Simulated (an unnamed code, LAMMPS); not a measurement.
## Finding the fault: glassy 54P2O5-23K2O-23MgO (mol %) (64 atoms)

Program: the unnamed code. The cell: 14 P, 6 K, 3 Mg and 41 O.

File input.yaml:

```yaml
crystal:
  lattice:
    - [18.30570114, 0.0, 0.0]
    - [0.0, 18.30570114, 0.0]
    - [0.0, 0.0, 18.30570114]
  atoms:
    - { symbol: P, position: [0.9466, 0.29584, 0.47544] }
    - { symbol: P, position: [0.24903, 0.60788, 0.16499] }
    - { symbol: P, position: [0.39278, 0.92144, 0.81498] }
    - { symbol: P, position: [0.0773, 0.85806, 0.81796] }
    - { symbol: P, position: [0.61041, 0.79772, 0.0141] }
    - { symbol: P, position: [0.60174, 0.87825, 0.32381] }
    - { symbol: P, position: [0.62558, 0.25985, 0.13702] }
    - { symbol: P, position: [0.43617, 0.70201, 0.53947] }
    - { symbol: P, position: [0.72221, 0.50551, 0.95607] }
    - { symbol: P, position: [0.61808, 0.0993, 0.68038] }
    - { symbol: P, position: [0.15305, 0.55941, 0.87219] }
    - { symbol: P, position: [0.33652, 0.15367, 0.04638] }
    - { symbol: P, position: [0.1286, 0.6921, 0.43615] }
    - { symbol: P, position: [0.06158, 0.27612, 0.76537] }
    - { symbol: K, position: [0.7908, 0.64524, 0.5978] }
    - { symbol: K, position: [0.4468, 0.36985, 0.76712] }
    - { symbol: K, position: [0.23368, 0.0636, 0.44121] }
    - { symbol: K, position: [0.02119, 0.31499, 0.1348] }
    [... 40 atom lines left out ...]
    - { symbol: O, position: [0.28345, 0.6975, 0.48837] }
    - { symbol: O, position: [0.355, 0.5066, 0.21032] }
    - { symbol: O, position: [0.64536, 0.6427, 0.99872] }
    - { symbol: O, position: [0.96898, 0.29183, 0.63528] }
    - { symbol: O, position: [0.70433, 0.49221, 0.80406] }
    - { symbol: O, position: [0.47898, 0.02863, 0.72833] }
kpoints:
  mp_grid: { grid: [1, 1, 1] }
hamiltonian:
  xc: pbe
scf:
  occupations: { method: fixed }
  max_iter: 60
output:
  forces: true
```

On the command line:

```console
> dft run input.yaml --threads 4 --pin off --max-ram 8192MiB --backend cpu --events-out ev --progress --plain --runs-dir out
```

Numbers of over 12 decimals in the logs are rounded to 6 here.

Log:

```text
Engine: dft, aarch64-unknown-linux-gnu
Pseudopotentials: kind: paw
Pseudopotential: P, paw, valence charge 5, recommended cutoff 420 eV (normal), P.paw
Pseudopotential: K, paw, valence charge 9, recommended cutoff 420 eV (normal), K.paw
Pseudopotential: Mg, paw, valence charge 10, recommended cutoff 420 eV (normal), Mg.paw
Pseudopotential: O, paw, valence charge 6, recommended cutoff 420 eV (normal), O.paw
[... 5 lines on functional and potentials left out ...]
Crystal: 64 atoms, lattice volume = 6134.217 Å³
Basis set: ecut = 420 eV, 119825 PW (Γ), exchange–correlation on 250×250×250 points (8 copies of the dense FFT grid, shifted against one another)
Bands: 264, of which v1, the nominal top of the filled ones, is band 200 counted from 1 (199 counted from 0)
Symmetry: 1 space group operations
Space group: P1 (ITA 1), of the structure as read, at distance tolerance 1.8e-4 Å
k-points: 1
[... 9 lines on functional and potentials left out ...]
Initial density: superposition of atomic densities (neutral atoms: chi_scale 0, normalization atom), corrected by the library's trained network
Initial wavefunctions: pseudopotential atomic-orbital guess
Functional: x = pbe(κ = 0.804, μ = 0.219515), c = pbe(β = 0.066725)
SCF iter   1: F=—  HF=-48612.877784 eV  |F-HF|=—  |Δ(HF+E_count)|=         —  Δρ=9.04e-2  dr2=1.33e3  ethr=1.77e-3  ⟨swp⟩=5.0  Hψ=701  notcnv=0  defer=56
preconditioner: auto → Resta (q_TF=auto, 1.731 Å⁻¹)  ε∞=8.2  [insulator: Δε(μ)=0.021 eV  Ē_g=2.779 eV  n_scr=514 (ndim 8)  ℏωp=7.4 eV  f_vac=0.568  ε∞_Penn≈8.2  vacuum switching on, ρ_ref=5.6e-4 e/Å³]
SCF iter   2: F=—  HF=-49430.569583 eV  |F-HF|=—  |Δ(HF+E_count)|=    8.18e2  Δρ=2.11e-1  dr2=9.19e3  ethr=1.77e-3  ⟨swp⟩=34.0  Hψ=4842  notcnv=0  defer=58  recentre
SCF iter   3: F=—  HF=-48710.455014 eV  |F-HF|=—  |Δ(HF+E_count)|=    7.20e2  Δρ=1.10e-1  dr2=1.58e3  ethr=1.77e-3  ⟨swp⟩=16.0  Hψ=2653  notcnv=0  defer=61
SCF iter   4: F=—  HF=-48668.465915 eV  |F-HF|=—  |Δ(HF+E_count)|=    4.20e1  Δρ=1.04e-1  dr2=1.46e3  ethr=1.77e-3  ⟨swp⟩=12.0  Hψ=2034  notcnv=0  defer=50
SCF iter   5: F=—  HF=-48643.778123 eV  |F-HF|=—  |Δ(HF+E_count)|=    2.47e1  Δρ=9.46e-2  dr2=1.04e3  ethr=1.77e-3  ⟨swp⟩=9.0  Hψ=1083  notcnv=0  defer=51
SCF iter   6: F=—  HF=-48618.153718 eV  |F-HF|=—  |Δ(HF+E_count)|=    2.56e1  Δρ=7.84e-2  dr2=7.41e2  ethr=1.77e-3  ⟨swp⟩=5.0  Hψ=624  notcnv=0  defer=55
SCF iter   7: F=—  HF=-48611.556811 eV  |F-HF|=—  |Δ(HF+E_count)|=    6.60e0  Δρ=7.33e-2  dr2=6.36e2  ethr=1.77e-3  ⟨swp⟩=3.0  Hψ=394  notcnv=0  defer=51
SCF iter   8: F=—  HF=-48606.452238 eV  |F-HF|=—  |Δ(HF+E_count)|=    5.10e0  Δρ=7.94e-2  dr2=8.46e2  ethr=1.77e-3  ⟨swp⟩=3.0  Hψ=445  notcnv=0  defer=56
SCF iter   9: F=—  HF=-48601.135721 eV  |F-HF|=—  |Δ(HF+E_count)|=    5.32e0  Δρ=7.50e-2  dr2=7.27e2  ethr=1.77e-3  ⟨swp⟩=4.0  Hψ=543  notcnv=0  defer=56
SCF iter  10: F=—  HF=-48590.353964 eV  |F-HF|=—  |Δ(HF+E_count)|=    1.08e1  Δρ=6.45e-2  dr2=5.37e2  ethr=1.77e-3  ⟨swp⟩=4.0  Hψ=439  notcnv=0  defer=52
[...]
SCF iter  51: F=—  HF=-48577.645020 eV  |F-HF|=—  |Δ(HF+E_count)|=   9.00e-3  Δρ=1.45e-2  dr2=2.23e1  ethr=1.42e-3  ⟨swp⟩=1.0  Hψ=217  notcnv=0  defer=47
SCF iter  52: F=—  HF=-48577.649098 eV  |F-HF|=—  |Δ(HF+E_count)|=   4.08e-3  Δρ=1.22e-2  dr2=1.38e1  ethr=1.42e-3  ⟨swp⟩=1.0  Hψ=217  notcnv=0  defer=47
SCF iter  53: F=—  HF=-48577.648742 eV  |F-HF|=—  |Δ(HF+E_count)|=   3.56e-4  Δρ=1.05e-2  dr2=9.71e0  ethr=1.42e-3  ⟨swp⟩=1.0  Hψ=217  notcnv=0  defer=47
SCF iter  54: F=—  HF=-48577.655076 eV  |F-HF|=—  |Δ(HF+E_count)|=   6.33e-3  Δρ=1.22e-2  dr2=1.32e1  ethr=1.42e-3  ⟨swp⟩=1.0  Hψ=217  notcnv=0  defer=47
SCF iter  55: F=—  HF=-48577.656558 eV  |F-HF|=—  |Δ(HF+E_count)|=   1.48e-3  Δρ=1.62e-2  dr2=3.06e1  ethr=1.42e-3  ⟨swp⟩=1.0  Hψ=217  notcnv=0  defer=47  recentre
SCF iter  56: F=—  HF=-48577.651295 eV  |F-HF|=—  |Δ(HF+E_count)|=   5.26e-3  Δρ=1.49e-2  dr2=2.72e1  ethr=1.42e-3  ⟨swp⟩=1.0  Hψ=217  notcnv=0  defer=47
SCF iter  57: F=—  HF=-48577.605141 eV  |F-HF|=—  |Δ(HF+E_count)|=   4.62e-2  Δρ=1.14e-2  dr2=1.48e1  ethr=1.42e-3  ⟨swp⟩=1.0  Hψ=217  notcnv=0  defer=47
SCF iter  58: F=—  HF=-48577.582497 eV  |F-HF|=—  |Δ(HF+E_count)|=   2.26e-2  Δρ=1.09e-2  dr2=1.28e1  ethr=1.42e-3  ⟨swp⟩=38.0  Hψ=2924  notcnv=0
SCF iter  59: F=—  HF=-48577.573890 eV  |F-HF|=—  |Δ(HF+E_count)|=   8.61e-3  Δρ=8.74e-3  dr2=7.80e0  ethr=1.42e-3  ⟨swp⟩=14.0  Hψ=1483  notcnv=0
SCF iter  60: F=—  HF=-48577.547676 eV  |F-HF|=—  |Δ(HF+E_count)|=   2.62e-2  Δρ=8.83e-3  dr2=8.87e0  ethr=1.42e-3  ⟨swp⟩=14.0  Hψ=1407  notcnv=0
Error: did not converge after 60 iterations: dr2 = 8.87e0 (threshold 1.00e-6), under the density mixer `msr1`, which `scf.mixing.algorithm: auto` chose by the deck's other keys (type `scf.mixing.algorithm: msr1` to keep it); at k-index 0, counted from 0 in this SCF's own list of k-points, [...]
```

Elapsed: 4 min, on 4 threads of Arm Neoverse V1, shared host; peak memory 4.6 GiB.

Q: Name the fault and the fix.

A lattice typed in bohr: crystal.lattice.

The fix is to type the lattice in Å.

The run ended unconverged.

[Logs are printed without paths, hosts, clocks, repeated set-up lines and the standing remarks that a program may print on its own settings, such as how far it seeks lower states.]

[Hosts, paths, dates, database ids (printed as entryN), source tags and the programs' standing remarks are cut or masked in the printed files.]
